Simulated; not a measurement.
# Re (P6_3/mmc, 2 atoms in the cell): zone-centre modes under pressure

Wanted: Grüneisen parameters and pressure coefficients of the modes of Re (P6_3/mmc, 2 atoms in the cell).

Main program and level: unnamed code; DFT PBEsol, scalar-relativistic, plane waves, PAW; PAW set soft_1.

**1. Set-up**

It takes space group P6_3/mmc (No. 194, hexagonal). Conventional cell: a = 2.761 Å, b = 2.761 Å, c = 4.458 Å, α = 90.00°, β = 90.00°, γ = 120.00°. Nearest to Re lie 12 Re at 2.74 to 2.76 Å.

Coordinates:

```cif
data_structure
_symmetry_space_group_name_H-M 'P6_3/mmc'
_symmetry_Int_Tables_number 194
_cell_length_a 2.7608
_cell_length_b 2.7608
_cell_length_c 4.4582
_cell_angle_alpha 90.000
_cell_angle_beta 90.000
_cell_angle_gamma 120.000
_cell_volume 29.43
loop_
_atom_site_label
_atom_site_type_symbol
_atom_site_symmetry_multiplicity
_atom_site_Wyckoff_symbol
_atom_site_fract_x
_atom_site_fract_y
_atom_site_fract_z
_atom_site_occupancy
Re1 Re 2 c 0.33333 0.66667 0.25000 1
```

**2. Relaxation**

Harmonic phonons are second derivatives at a point where the forces vanish, and they are wanted at zero stress, so atoms and cell are relaxed first.

input.yaml

```yaml
crystal:
  lattice:
    - [2.7608, 0.0, 0.0]
    - [-1.3804, 2.3909229348, 0.0]
    - [0.0, 0.0, 4.4582]
  atoms:
    - { symbol: Re, position: [0.33333333, 0.66666667, 0.25] }
    - { symbol: Re, position: [0.66666667, 0.33333333, 0.75] }
kpoints:
  mp_grid: { grid: [18, 18, 10] }
hamiltonian:
  xc: pbesol
  pseudopotentials: { kind: paw, paw: { folder: soft_1 }, xc_functional: pbe }
scf:
  occupations: { method: gaussian, width: 0.1 }
output:
  forces: true
  stress: true
  eigenvalues: true
  write_density: true
  write_potential: true
  elf: true
  volumetric_format: npy
relax:
  adjacent_minimum: "off"
  f_tol: 0.005
  max_steps: 80
  cell: { stress_tol: 0.05 }
```

Command:

```console
$ dft run input.yaml --threads 4 --pin off --max-ram 10240MiB --backend cpu --events-out ev --progress --plain --runs-dir out
```

Numbers of over 12 decimals in the logs are rounded to 6 here.

Output:

```text
Engine: dft, x86_64-unknown-linux-gnu
Pseudopotentials: kind: paw
Pseudopotential: Re, paw, valence charge 15, recommended cutoff 420 eV (normal), soft_1/Re.paw
Functional definition: PBEsol
  exchange = pbesol_x
  correlation = pbesol_c
Crystal: 2 atoms, lattice volume = 29.428 Å³
Basis set: ecut = 420 eV, 573 PW (Γ), exchange–correlation on 40×40×60 points (8 copies of the dense FFT grid, shifted against one another)
Bands: 19, of which v1, the nominal top of the filled ones, is band 15 counted from 1 (14 counted from 0)
Symmetry: 24 space group operations
Space group: P63/mmc (ITA 194), of the structure as read, at distance tolerance 3.1e-5 Å
k-points: 222 of 3240
Non-local potential: Re, projectors of the file, l = 0: 3, l = 1: 2, l = 2: 2, l = 3: 1
PAW form: soft (Blöchl's): semilocal exchange-correlation on the pseudo side does not see the compensation charge
PAW frozen core: Re, regenerated for the run's functional, and the local potential with it (the file was generated under x = pbe(κ = 0.804, μ = 0.219515), c = pbe(β = 0.066725))
PAW one-centre angular grid: Re, 590 points (default); XC on 64 Gauss nodes
Initial density: superposition of atomic densities (chi_scale 0.1, normalization cell)
Initial wavefunctions: pseudopotential atomic-orbital guess
Functional: x = pbesol(κ = 0.804, μ = 0.123457), c = pbesol(β = 0.046)
SCF iter   1: F=—  HF=-21477.182430 eV  |F-HF|=—  |Δ(HF+E_count)|=         —  Δρ=6.25e-2  dr2=1.08e0  ethr=3.10e-3  ⟨swp⟩=4.7  Hψ=16898  notcnv=0
preconditioner: auto → none  [metal: Δε(μ)=0.005 eV  Ē_g=6.409 eV  σ=0.100 eV  W_gap=0.03  n_scr=8 (ndim 8)  ℏωp=25.6 eV  f_vac=0.000  D(μ)=1.54/eV (n_scr^D=22)  sad-step TF]
SCF iter   2: F=—  HF=-21476.889892 eV  |F-HF|=—  |Δ(HF+E_count)|=   2.93e-1  Δρ=3.65e-2  dr2=3.53e-1  ethr=3.10e-3  ⟨swp⟩=2.0  Hψ=6811  notcnv=0  defer=14
SCF iter   3: F=—  HF=-21476.753395 eV  |F-HF|=—  |Δ(HF+E_count)|=   1.36e-1  Δρ=1.75e-3  dr2=3.22e-4  ethr=1.18e-3  ⟨swp⟩=3.0  Hψ=8159  notcnv=0  defer=13
SCF iter   4: F=—  HF=-21476.753747 eV  |F-HF|=—  |Δ(HF+E_count)|=   3.52e-4  Δρ=2.26e-4  dr2=1.48e-5  ethr=1.07e-6  ⟨swp⟩=2.1  Hψ=6191  notcnv=0  defer=13
SCF iter   5: F=—  HF=-21476.753743 eV  |F-HF|=—  |Δ(HF+E_count)|=   3.93e-6  Δρ=3.66e-5  dr2=2.76e-7  ethr=4.92e-8  ⟨swp⟩=2.0  Hψ=5739  notcnv=0  defer=13
SCF iter   6: F=-21476.753743 eV  HF=-21476.753743 eV  |F-HF|=3.53e-9  |Δ(HF+E_count)|=   2.34e-8  Δρ=7.58e-6  dr2=1.14e-8  ethr=3.33e-10  ⟨swp⟩=8.3  Hψ=25521  notcnv=0
SCF 1 converged in 6 iterations: F = -21476.753743 eV  dr2 = 1.14e-8
  greatest PAW one-centre occupation: 0.999 electrons in one spin orbital (limit 2), on the Re atom at site 1 (counted from 0), in its partial waves of l = 0
relax step   1: F+E_penalty+E_count = -21476.75374274 eV  Δ(F+E_penalty+E_count) = +0.000e0 eV  max|allowed force component| = 7.633e-17 eV/Å  Δτ_max = 0.0000 Å  P = -4.135 GPa  Ω = 29.428 Å³  (6 SCF iters, dr2 threshold 1.00e-7 eV, accepted)
Crystal: 2 atoms, lattice volume = 28.323 Å³
Basis set: ecut = 420 eV, 549 PW (Γ), exchange–correlation on 40×40×60 points (8 copies of the dense FFT grid, shifted against one another)
Initial density: handed on by an earlier stage of this run
Initial wavefunctions: those handed on with the density
iter 1 solved again at ethr=5.94e-7 eV; its pass at ethr=3.10e-3 eV (dr2=1.78e-4 eV) is discarded
SCF iter   1: F=—  HF=-21476.730842 eV  |F-HF|=—  |Δ(HF+E_count)|=         —  Δρ=1.31e-3  dr2=1.95e-4  ethr=5.94e-7  ⟨swp⟩=2.1  Hψ=25900  notcnv=0
preconditioner: auto → none  [metal: Δε(μ)=0.003 eV  Ē_g=6.421 eV  σ=0.100 eV  W_gap=0.02  n_scr=8 (ndim 8)  ℏωp=26.1 eV  f_vac=0.000  D(μ)=1.55/eV (n_scr^D=22)]
SCF iter   2: F=—  HF=-21476.731059 eV  |F-HF|=—  |Δ(HF+E_count)|=   2.16e-4  Δρ=6.24e-4  dr2=3.67e-5  ethr=5.94e-7  ⟨swp⟩=1.0  Hψ=4220  notcnv=0
SCF iter   3: F=—  HF=-21476.731138 eV  |F-HF|=—  |Δ(HF+E_count)|=   7.95e-5  Δρ=6.06e-5  dr2=6.63e-7  ethr=1.22e-7  ⟨swp⟩=1.0  Hψ=4220  notcnv=0
iter 4 did not close the SCF: its close was put off for the readings that it lacked (scf_convergence_deferred on its scf_iter line)
SCF iter   4: F=-21476.731138 eV  HF=-21476.731138 eV  |F-HF|=5.15e-9  |Δ(HF+E_count)|=   6.13e-8  Δρ=6.92e-6  dr2=8.04e-9  ethr=2.21e-9  ⟨swp⟩=2.0  Hψ=7105  notcnv=0
iter 5 did not close the SCF: its close was put off for the readings that it lacked (scf_convergence_deferred on its scf_iter line)
SCF iter   5: F=-21476.731138 eV  HF=-21476.731138 eV  |F-HF|=4.37e-11  |Δ(HF+E_count)|=   2.51e-9  Δρ=2.24e-6  dr2=3.16e-10  ethr=2.68e-11  ⟨swp⟩=2.3  Hψ=7118  notcnv=0
SCF iter   6: F=-21476.731138 eV  HF=-21476.731138 eV  |F-HF|=7.28e-12  |Δ(HF+E_count)|=  2.91e-11  Δρ=2.81e-7  dr2=1.17e-11  ethr=1.05e-12  ⟨swp⟩=3.9  Hψ=19991  notcnv=0
SCF 2 converged in 6 iterations: F = -21476.731138 eV  dr2 = 1.17e-11
relax step   2: F+E_penalty+E_count = -21476.73113807 eV  Δ(F+E_penalty+E_count) = +2.260e-2 eV  max|allowed force component| = 1.527e-16 eV/Å  Δτ_max = 0.0000 Å  P = +11.380 GPa  Ω = 28.323 Å³  energy of the carried Pulay correction = +6.092e-4 eV  (6 SCF iters, dr2 threshold 2.00e-7 eV, rejected (line search))
Crystal: 2 atoms, lattice volume = 29.125 Å³
iter 1 solved again at ethr=4.04e-7 eV; its pass at ethr=3.10e-3 eV (dr2=1.21e-4 eV) is discarded
SCF iter   1: F=—  HF=-21476.757877 eV  |F-HF|=—  |Δ(HF+E_count)|=         —  Δρ=9.68e-4  dr2=1.15e-4  ethr=4.04e-7  ⟨swp⟩=2.3  Hψ=25511  notcnv=0
preconditioner: auto → none  [metal: Δε(μ)=0.006 eV  Ē_g=6.201 eV  σ=0.100 eV  W_gap=0.03  n_scr=8 (ndim 8)  ℏωp=25.7 eV  f_vac=0.000  D(μ)=1.61/eV (n_scr^D=22)]
SCF iter   2: F=—  HF=-21476.757993 eV  |F-HF|=—  |Δ(HF+E_count)|=   1.15e-4  Δρ=4.52e-4  dr2=2.02e-5  ethr=3.84e-7  ⟨swp⟩=1.0  Hψ=4219  notcnv=0
SCF iter   3: F=—  HF=-21476.758036 eV  |F-HF|=—  |Δ(HF+E_count)|=   4.29e-5  Δρ=5.74e-5  dr2=6.26e-7  ethr=6.72e-8  ⟨swp⟩=1.0  Hψ=4219  notcnv=0
SCF iter   4: F=—  HF=-21476.758034 eV  |F-HF|=—  |Δ(HF+E_count)|=   1.24e-6  Δρ=5.75e-6  dr2=6.29e-9  ethr=2.09e-9  ⟨swp⟩=2.0  Hψ=7108  notcnv=0
SCF iter   5: F=—  HF=-21476.758034 eV  |F-HF|=—  |Δ(HF+E_count)|=   1.91e-9  Δρ=1.75e-6  dr2=2.15e-10  ethr=2.10e-11  ⟨swp⟩=2.4  Hψ=7178  notcnv=0
SCF iter   6: F=-21476.758034 eV  HF=-21476.758034 eV  |F-HF|=7.28e-12  |Δ(HF+E_count)|=  2.18e-11  Δρ=2.31e-7  dr2=6.30e-12  ethr=1.00e-12  ⟨swp⟩=5.4  Hψ=17713  notcnv=0
SCF 3 converged in 6 iterations: F = -21476.758034 eV  dr2 = 6.30e-12
relax step   3: F+E_penalty+E_count = -21476.75803441 eV  Δ(F+E_penalty+E_count) = -4.292e-3 eV  max|allowed force component| = 6.939e-18 eV/Å  Δτ_max = 0.0000 Å  P = -0.194 GPa  Ω = 29.125 Å³  energy of the carried Pulay correction = +1.646e-4 eV  (6 SCF iters, accepted)
[...]
relax step   4: F+E_penalty+E_count = -21476.75805118 eV  Δ(F+E_penalty+E_count) = -1.677e-5 eV  max|allowed force component| = 8.095e-17 eV/Å  Δτ_max = 0.0000 Å  P = +0.004 GPa  Ω = 29.111 Å³  energy of the carried Pulay correction = +1.727e-4 eV  (6 SCF iters, accepted)
Initial wavefunctions: pseudopotential atomic-orbital guess (no wavefunctions were taken with the density)
iter 1 solved again at ethr=1.06e-8 eV; its pass at ethr=3.10e-3 eV (dr2=3.17e-6 eV) is discarded
SCF iter   1: F=—  HF=-21476.757878 eV  |F-HF|=—  |Δ(HF+E_count)|=         —  Δρ=2.76e-5  dr2=3.42e-8  ethr=1.06e-8  ⟨swp⟩=3.6  Hψ=30152  notcnv=0
SCF iter   2: F=—  HF=-21476.757878 eV  |F-HF|=—  |Δ(HF+E_count)|=   7.18e-7  Δρ=1.29e-5  dr2=6.49e-9  ethr=1.14e-10  ⟨swp⟩=2.7  Hψ=7532  notcnv=0
SCF iter   3: F=—  HF=-21476.757878 eV  |F-HF|=—  |Δ(HF+E_count)|=   1.26e-9  Δρ=1.12e-6  dr2=6.55e-11  ethr=2.16e-11  ⟨swp⟩=3.0  Hψ=7566  notcnv=0
iter 4 did not close the SCF: its close was put off for the readings that it lacked (scf_convergence_deferred on its scf_iter line)
SCF iter   4: F=-21476.757878 eV  HF=-21476.757878 eV  |F-HF|=3.64e-12  |Δ(HF+E_count)|=  5.09e-11  Δρ=2.00e-7  dr2=3.04e-12  ethr=1.00e-12  ⟨swp⟩=1.0  Hψ=4218  notcnv=0
iter 5 did not close the SCF: its close was put off for the readings that it lacked (scf_convergence_deferred on its scf_iter line)
SCF iter   5: F=-21476.757878 eV  HF=-21476.757878 eV  |F-HF|=0.00e0  |Δ(HF+E_count)|=    0.00e0  Δρ=9.67e-9  dr2=2.56e-14  ethr=1.00e-12  ⟨swp⟩=1.0  Hψ=4218  notcnv=0
iter 6 did not close the SCF: its close was put off for the readings that it lacked (scf_convergence_deferred on its scf_iter line)
SCF iter   6: F=-21476.757878 eV  HF=-21476.757878 eV  |F-HF|=3.64e-12  |Δ(HF+E_count)|=  7.28e-12  Δρ=1.48e-9  dr2=3.15e-16  ethr=1.00e-12  ⟨swp⟩=1.0  Hψ=4218  notcnv=0
iter 7 did not close the SCF: its close was put off for the readings that it lacked (scf_convergence_deferred on its scf_iter line)
SCF iter   7: F=-21476.757878 eV  HF=-21476.757878 eV  |F-HF|=3.64e-12  |Δ(HF+E_count)|=  7.28e-12  Δρ=4.31e-10  dr2=5.09e-17  ethr=1.00e-12  ⟨swp⟩=1.0  Hψ=4218  notcnv=0
SCF iter   8: F=-21476.757878 eV  HF=-21476.757878 eV  |F-HF|=7.28e-12  |Δ(HF+E_count)|=  3.64e-12  Δρ=1.79e-10  dr2=7.99e-18  ethr=1.00e-12  ⟨swp⟩=1.7  Hψ=9634  notcnv=0
SCF 5 converged in 8 iterations: F = -21476.757878 eV  dr2 = 7.99e-18
relax step   5: F+E_penalty+E_count = -21476.75787844 eV  Δ(F+E_penalty+E_count) = +1.727e-4 eV  max|allowed force component| = 9.483e-17 eV/Å  Δτ_max = 0.0000 Å  P = +0.004 GPa  Ω = 29.111 Å³  stress off target by 4.27e-3 GPa  SCF on the basis re-selected at this cell (its energy is not comparable with the rows above)  (8 SCF iters)
basis re-selected at this cell: Δ(F+E_penalty+E_count) = +1.727e-4 eV, ΔP = +0.000 GPa vs the last step (what re-selecting the basis moved, of the pressure what is left beyond the Pulay correction that the steps carried, after the strain that the cell walked since its last selection, with what the two solves' SCF thresholds leave and, on support functions, any second-order correction that the steps lacked; it is no m [...]
SCF converged after 8 iterations
Free energy (F): -21476.757878 eV
Harris-Foulkes:  -21476.757878 eV  (|F-HF|=7.28e-12)
Internal energy: -21476.749819 eV  (E = F + TS)
E sigma→0 (E₀):  -21476.753849 eV
Entropy (-TS):   -0.008059 eV (-4.030 meV/atom)
Fermi energy:    24.143475 eV
--- Per-component energies (eV) ---
  E_band       = -138.000828
  E_kinetic    = 1047.614360
  E_local      = -1530.196398  (includes V_loc(G=0)·N_el)
  E_nonlocal   = 165.147433
  E_hartree    = 533.935981
  E_xc         = -709.155960
  E_vxc        = -580.896645  (∫ρ·V_xc dr)
  E_paw        = -17152.136185  (= ΣΔE_a)
  E_vpaw       = -307.541641  (= ΣTr[D̂ρ^β])
  E_aug_tail   = 0.000102  (compensation charges beyond the density's cutoff)
  E_ewald      = -3832.425805
  E_core_change = 0.466653  (= ΣΔE_core)
  E_smearing   = -0.008059  (= −TS)
  E_closure    = -0.000000  (closes the sum)
  Σ components = -21476.757878   (vs F -21476.757878, Δ=0.00e0)
--- Forces (eV/Å), atoms counted from 1 ---
  atom   1  Re     0.00000000     0.00000000     0.00000000
  atom   2  Re     0.00000000    -0.00000000    -0.00000000
  max |Σ_I F_I| component: 1.39e-17 eV/Å
--- Stress (GPa, compression-positive) ---
        0.004018      -0.000000       0.000000
       -0.000000       0.004018      -0.000000
        0.000000      -0.000000       0.004274
  P = ⅓ Tr σ = 0.0041 GPa (0.041 kbar)
--- Band table (eV; the first three rows and the last of 222) ---
  k-point 0: bands = [... 11 lower, 22.5500, 22.5500, 23.4045, 23.4045, 24.3548, 24.3548, 24.8000, 27.5883]
  k-point 1: bands = [... 11 lower, 22.4881, 22.4881, 23.3267, 23.3267, 24.4500, 24.5292, 24.5292, 27.6047]
  k-point 2: bands = [... 11 lower, 22.3728, 22.3728, 23.1245, 23.1245, 23.6201, 24.9720, 24.9720, 27.6091]
  k-point 221: bands = [... 11 lower, 20.3782, 21.9981, 21.9981, 24.2189, 24.2189, 27.5789, 27.5789, 33.8390]
--- Relaxed structure (4 steps of the walk, 3 accepted, 1 SCFs on fresh bases) ---
  F+E_penalty+E_count = -21476.75787844 eV   max|allowed force component| = 9.483e-17 eV/Å   (the final SCF, on the basis selected at the relaxed cell)
  cell:  # Å, volume = 29.1106 Å³
    - [2.750467, 0, 0]
    - [-1.375234, 2.381974, 0]
    - [0, 0, 4.443324]
  atoms:
    - { symbol: Re, position: [0.333333, 0.666667, 0.25] }
    - { symbol: Re, position: [0.666667, 0.333333, 0.750000] }
```

The job ended after 18 s (4 threads of Intel Xeon at 2.70GHz, shared host; peak memory 0.45 GiB).

Step by step:

| step | energy less that of the first step (eV) | largest force component (eV/Å) | pressure (GPa) | volume (Å³) |
| --- | --- | --- | --- | --- |
| 1 | 0.0000 | 0.0000 | -4.14 | 29.43 |
| 2 | 0.0226 | 0.0000 | 11.38 | 28.32 |
| 3 | -0.0043 | 0.0000 | -0.19 | 29.13 |
| 4 | -0.0043 | 0.0000 | 0.00 | 29.11 |
| 5* | -0.0041 | 0.0000 | 0.00 | 29.11 |

Relaxation steps marked * repeat the geometry before them on a plane-wave basis chosen anew for their cell, so energy and pressure can jump there. Relaxation step 2 was tried and not accepted.

The run keeps the 24 symmetry operations that it works with, so distortions that break them were not tested.

| conventional cell, symmetrised | before | after | change |
| --- | --- | --- | --- |
| a (Å) | 2.761 | 2.750 | -0.4 % |
| b (Å) | 2.761 | 2.750 | -0.4 % |
| c (Å) | 4.458 | 4.443 | -0.3 % |
| volume (Å³/atom) | 14.71 | 14.56 | -1.1 % |

The relaxed structure:

```xyz
2
Lattice="2.7505 0.0000 0.0000 -1.3752 2.3820 0.0000 0.0000 0.0000 4.4433" Properties=species:S:1:pos:R:3 pbc="T T T"
Re    0.0000    1.5880    1.1108
Re    1.3752    0.7940    3.3325
```

This step gave:

```yaml
pressure: 0.004103 GPa
volume_per_atom: 14.56 Å³
gap_on_the_k_mesh: 0 eV
```

Valence density in the ac plane at fractional y = 0.333, with atoms of Re within 0.2 Å of it. It is the smooth field of the valence electrons, not physical close to the nuclei.

Ten even steps from '0' (0.3 e/Å³) to '9' (7.0 e/Å³):
```
00000000010000
00000001232210
00000013566421
00000125899742
10000147999963
10000147999963
00000136999852
00000024787631
00000012344310
00000000111100
00000000000000
00000000000000
00000000000000
00000000000000
00110000000000
01111000000000
11221000000000
11221000000000
01111000000000
00000000000000
00000000000000
00000000000000
00000000000000
```
Columns run along a (2.8 Å), rows up along c (4.4 Å). Atoms in or near the plane, at fractional coordinates: Re at (0.67, 0.75).

ELF in the ac plane at fractional y = 0.333, with atoms of Re within 0.2 Å of it. It is the smooth field of the valence electrons, not physical close to the nuclei.

Values, 22 rows by 14 columns, each cell a mean:
```
0.32 0.37 0.38 0.38 0.36 0.31 0.26 0.26 0.30 0.32 0.32 0.28 0.26 0.27
0.26 0.33 0.39 0.38 0.31 0.25 0.29 0.41 0.53 0.58 0.57 0.49 0.37 0.26
0.25 0.30 0.38 0.36 0.27 0.27 0.43 0.62 0.70 0.71 0.71 0.68 0.56 0.37
0.29 0.28 0.37 0.34 0.26 0.34 0.57 0.71 0.70 0.65 0.66 0.71 0.68 0.49
0.33 0.28 0.37 0.34 0.27 0.40 0.64 0.72 0.63 0.48 0.51 0.67 0.71 0.57
0.33 0.28 0.37 0.34 0.27 0.40 0.64 0.72 0.62 0.47 0.50 0.67 0.71 0.56
0.29 0.28 0.37 0.34 0.26 0.34 0.57 0.70 0.69 0.63 0.65 0.71 0.68 0.50
0.26 0.30 0.38 0.36 0.27 0.28 0.44 0.61 0.69 0.70 0.70 0.67 0.56 0.37
0.26 0.33 0.39 0.38 0.31 0.26 0.30 0.43 0.53 0.58 0.57 0.50 0.38 0.27
0.32 0.36 0.38 0.37 0.35 0.31 0.27 0.29 0.33 0.35 0.35 0.31 0.28 0.28
0.36 0.34 0.32 0.32 0.34 0.36 0.34 0.31 0.29 0.28 0.28 0.29 0.32 0.35
0.32 0.27 0.24 0.25 0.29 0.34 0.38 0.39 0.38 0.37 0.37 0.38 0.40 0.38
0.27 0.23 0.23 0.23 0.25 0.29 0.35 0.41 0.44 0.44 0.44 0.43 0.39 0.33
0.26 0.28 0.30 0.30 0.28 0.27 0.30 0.36 0.41 0.44 0.44 0.41 0.34 0.27
0.29 0.36 0.40 0.40 0.35 0.29 0.27 0.31 0.36 0.40 0.40 0.35 0.29 0.25
0.33 0.42 0.48 0.47 0.41 0.32 0.26 0.28 0.33 0.37 0.36 0.32 0.26 0.26
0.33 0.43 0.48 0.47 0.41 0.32 0.26 0.28 0.33 0.36 0.36 0.32 0.26 0.26
0.29 0.37 0.41 0.41 0.36 0.29 0.27 0.30 0.36 0.40 0.40 0.35 0.28 0.25
0.25 0.28 0.30 0.30 0.28 0.27 0.29 0.35 0.41 0.44 0.44 0.40 0.33 0.27
0.26 0.23 0.22 0.23 0.24 0.28 0.35 0.41 0.44 0.45 0.45 0.44 0.40 0.32
0.32 0.26 0.24 0.24 0.28 0.34 0.39 0.41 0.39 0.38 0.38 0.40 0.41 0.38
0.37 0.34 0.32 0.32 0.35 0.37 0.35 0.31 0.28 0.26 0.26 0.28 0.32 0.36
```
Columns run along a (2.8 Å), rows up along c (4.4 Å). Atoms in or near the plane, at fractional coordinates: Re at (0.67, 0.75).

Electrostatic potential energy in the ac plane at fractional y = 0.333, with atoms of Re within 0.2 Å of it. With pseudopotentials it is smooth inside the atoms' cores, unlike the true potential.

Ten even steps from '_' (-51 eV) to '@' (24 eV):
```
@@@@@@@@@@@@@@%%########%%@@
@@@@@@@@@@@@##**======++**%%
%%@@@@@@@@%%++--::....::==**
##@@@@@@%%##==..________::++
##%%@@@@%%**--..________..==
##%%@@@@%%**--__________..==
##@@@@@@%%**--..________::==
%%@@@@@@@@##++::..____..--++
%%@@@@@@@@%%**==--::::--++##
@@@@@@@@@@@@%%##**++++**##%%
@@@@@@@@@@@@@@@@%%%%%%%%@@@@
@@@@@@@@@@@@@@@@@@@@@@@@@@@@
@@@@@@@@@@@@@@@@@@@@@@@@@@@@
%%%%%%%%%%@@@@@@@@@@@@@@@@@@
%%##****##%%@@@@@@@@@@@@@@@@
##**++++**##%%@@@@@@@@@@@@%%
##++++++**##%%@@@@@@@@@@@@%%
##++++++**##%%@@@@@@@@@@@@%%
##********%%%%@@@@@@@@@@@@%%
%%######%%%%@@@@@@@@@@@@@@@@
@@%%%%%%@@@@@@@@@@@@@@@@@@@@
@@@@@@@@@@@@@@@@@@@@@@@@@@@@
@@@@@@@@@@@@@@@@@@@@@@@@@@@@
```
Columns run along a (2.8 Å; values clipped at the 3rd and 97th percentile), rows up along c (4.4 Å). Atoms in or near the plane, at fractional coordinates: Re at (0.67, 0.75).

In this step the volume went from 14.71 to 14.56 Å³/atom.

**3. Tight relaxation**

Phonons need small forces and stress, so the relaxation is finished with tight tolerances on 18×18×12 k points.

input.yaml

```yaml
crystal:
  lattice:
    - [2.7504670541, 0.0, 0.0]
    - [-1.375233527, 2.3819743411, 0.0]
    - [0.0, 0.0, 4.4433240931]
  atoms:
    - { symbol: Re, position: [0.3333333333, 0.6666666667, 0.25] }
    - { symbol: Re, position: [0.6666666667, 0.3333333333, 0.75] }
kpoints:
  mp_grid: { grid: [18, 18, 12] }
hamiltonian:
  xc: pbesol
  pseudopotentials: { kind: paw, paw: { folder: soft_1 }, xc_functional: pbe }
scf:
  occupations: { method: methfessel_paxton, width: 0.2 }
output:
  forces: true
  stress: true
  eigenvalues: true
relax:
  adjacent_minimum: "off"
  f_tol: 0.001
  max_steps: 60
  cell: { stress_tol: 0.01 }
```

Output:

```text
[...]
Crystal: 2 atoms, lattice volume = 29.111 Å³
Basis set: ecut = 420 eV, 573 PW (Γ), exchange–correlation on 40×40×60 points (8 copies of the dense FFT grid, shifted against one another)
Bands: 19, of which v1, the nominal top of the filled ones, is band 15 counted from 1 (14 counted from 0)
Symmetry: 24 space group operations
[...]
k-points: 259 of 3888
[...]
k-point 258: bands = [... 11 lower, 20.3840, 22.0051, 22.0051, 24.2284, 24.2284, 27.5864, 27.5864, 33.8478]
--- Relaxed structure (3 steps of the walk, 2 accepted, 1 SCFs on fresh bases) ---
[...]
cell:  # Å, volume = 29.1038 Å³
    - [2.750753, -2.8870513782533563e-11, 0.0]
    - [-1.375377, 2.382222, 0.0]
    - [0.0, 0.0, 4.441356]
  atoms:
    - { symbol: Re, position: [0.333333, 0.666667, 0.25] }
    - { symbol: Re, position: [0.666667, 0.333333, 0.75] }
[key lines of the parts left out:]
SCF converged after 4 iterations
Free energy (F): -21476.753772 eV
Fermi energy:    24.154679 eV
P = ⅓ Tr σ = -0.0046 GPa (-0.046 kbar)
```

Wall time 10 s (4 threads); peak memory 0.46 GiB; 35 s of CPU time.

Little changed from the start: no atom moved by 0.005 Å and no cell edge by 0.1 %.

This step gave:

```
pressure        : -0.004580 GPa
volume per atom : 14.55 Å³
```

The forces vanish by symmetry and the pressure is -0.005 GPa, within the tolerances set. The cell now holds 14.55 Å³/atom.

(Continued in part 2 of 2.)

[Logs are printed without paths, hosts, clocks, repeated set-up lines and the standing remarks that a program may print on its own settings, such as how far it seeks lower states.]

[Hosts, paths, dates, database ids (printed as entryN), source tags and the programs' standing remarks are cut or masked in the printed files.]
